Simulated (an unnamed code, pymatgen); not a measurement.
**K₂Li: calculated diffraction lines**

Space group R-3m (no. 166), a = 4.2470 Å, c = 30.4134 Å.

| site | atom | x | y | z |
| --- | --- | --- | --- | --- |
| 6c | K | 0 | 0 | 0.7685 |
| 3a | Li | 0 | 0 | 0 |

A made-up structure: cell and coordinates come from a PBEsol relaxation of a made-up starting structure.

Q: Which lines appear with Cu Kα (mean) X-rays, λ = 1.54184 Å between 0° and 60°, and how strong are they (lines of intensity 1 or more; isotropic B of 1.11 Å² (K) and 1.28 Å² (Li))?

| 2θ (°) | d (Å) | I | hkl |
| --- | --- | --- | --- |
| 8.722 | 10.1378 | 34.8 | 003 |
| 17.496 | 5.0689 | 48.8 | 006 |
| 24.377 | 3.6514 | 4.1 | 101 |
| 24.907 | 3.5749 | 100.0 | 012 |
| 26.374 | 3.3793 | 29.5 | 009 |
| 26.928 | 3.3110 | 88.8 | 104 |
| 28.357 | 3.1474 | 31.3 | 015 |
| 31.879 | 2.8072 | 26.1 | 107 |
| 33.913 | 2.6434 | 21.4 | 018 |
| 38.406 | 2.3438 | 3.7 | 1 0 10 |
| 40.831 | 2.2100 | 21.2 | 0 1 11 |
| 42.574 | 2.1235 | 26.0 | 110 |
| 43.545 | 2.0784 | 3.2 | 113 |
| 44.695 | 2.0276 | 5.5 | 0 0 15 |
| 45.976 | 1.9740 | 19.8 | 1 0 13 |
| 46.359 | 1.9586 | 16.7 | 116 |
| 49.955 | 1.8257 | 10.7 | 202 |
| 50.779 | 1.7980 | 21.2 | 119 |
| 51.099 | 1.7875 | 11.0 | 024 |
| 51.946 | 1.7603 | 4.3 | 205 |
| 54.157 | 1.6935 | 4.2 | 027 |
| 54.293 | 1.6896 | 1.0 | 0 0 18 |
| 55.508 | 1.6555 | 3.9 | 208 |
| 57.265 | 1.6088 | 7.6 | 0 1 17 |

The strongest lines are 012 at 24.91°, 104 at 26.93° and 006 at 17.50°. These are simulated lines (pymatgen; kinematic powder X-ray diffraction, neutral independent atoms without anomalous dispersion, Lorentz-polarisation factor of an unpolarised beam without monochromator). In this Laue class inequivalent planes fall at the same angle; a line is named by one strong member, which may differ between radiations.

Intensity goes as |F|² × multiplicity × Lorentz-polarisation factor, with F = Σ f exp(−B s²) × Σ exp 2πi(hx + ky + lz) over the elements, s = sin θ/λ (f in electrons):

| hkl | s (Å⁻¹) | K: f·T × phase sum | Li: f·T × phase sum | abs F | m | LP | I |
| --- | --- | --- | --- | --- | --- | --- | --- |
| 012 | 0.140 | 15.23 × (-5.84) | 1.91 × (3.00) | 83.2 | 6 | 40.1 | 100.0 |
| 113 | 0.241 | 11.72 × (-2.05) | 1.52 × (3.00) | 19.4 | 12 | 11.9 | 3.2 |
| 104 | 0.151 | 14.84 × (5.36) | 1.85 × (3.00) | 85.2 | 6 | 34.0 | 88.9 |

For 012, |F| is 86 % of what all atoms in phase would give; for 113 it is 26 %.

Q: Which lines appear with neutrons of λ = 1.1545 Å between 1° and 50°, and how strong are they (lines of intensity 1 or more; isotropic B of 1.29 Å² (K) and 1.6 Å² (Li))?

```csv
2θ (°),d (Å),I,hkl
6.528,10.1378,65.8,003
13.078,5.0689,47.4,006
18.192,3.6514,1.4,101
18.585,3.5749,100.0,012
19.671,3.3793,7.2,009
20.081,3.3110,22.9,104
21.137,3.1474,4.3,015
23.733,2.8072,38.4,107
25.227,2.6434,4.1,018
28.516,2.3438,11.6,1 0 10
30.282,2.2100,34.9,0 1 11
31.548,2.1235,12.1,110
32.251,2.0784,14.7,113
33.082,2.0276,10.1,0 0 15
34.007,1.9740,10.3,1 0 13
34.283,1.9586,37.9,116
36.864,1.8257,23.4,202
37.454,1.7980,11.2,119
37.682,1.7875,6.1,024
38.286,1.7603,1.2,205
39.858,1.6935,12.5,027
39.978,1.6887,3.7,1 0 16
40.814,1.6555,1.5,208
42.054,1.6088,5.2,0 1 17
43.039,1.5737,4.6,0 2 10
44.294,1.5312,15.0,2 0 11
46.319,1.4677,10.4,1 0 19
46.362,1.4664,28.4,1 1 15
47.064,1.4458,5.0,0 2 13
48.506,1.4053,7.3,0 1 20
49.287,1.3844,24.1,122
49.938,1.3675,6.5,214
```

The strongest lines are 012 at 18.59°, 003 at 6.53° and 006 at 13.08°. Calculated with pymatgen: kinematic powder neutron diffraction, constant wavelength, bound coherent scattering lengths of natural elements, Lorentz factor 1/(sin² θ cos θ), nuclear scattering alone. In this Laue class inequivalent planes fall at the same angle; a line is named by one strong member, which may differ between radiations.

Scattering powers: K Z = 19, b = 3.67 fm and Li Z = 3, b = -1.9 fm. Li scatters neutrons with a negative length.

What the underlying runs cost (K2Li), all on 4 threads of Arm Neoverse V1, shared host:

| program | run | level | atoms | k-mesh | cutoff | wall time |
| --- | --- | --- | --- | --- | --- | --- |
| pymatgen | X-ray powder pattern | – | – | – | – | 1.6 s |
| pymatgen | neutron powder pattern | – | – | – | – | 1.4 s |
| unnamed code | cell relaxation | PBEsol | 3 | 7×7×7 | 420 eV | 5.2 s |

[Logs are printed without paths, hosts, clocks, repeated set-up lines and the standing remarks that a program may print on its own settings, such as how far it seeks lower states.]

[A formula made up here can match a known compound.]
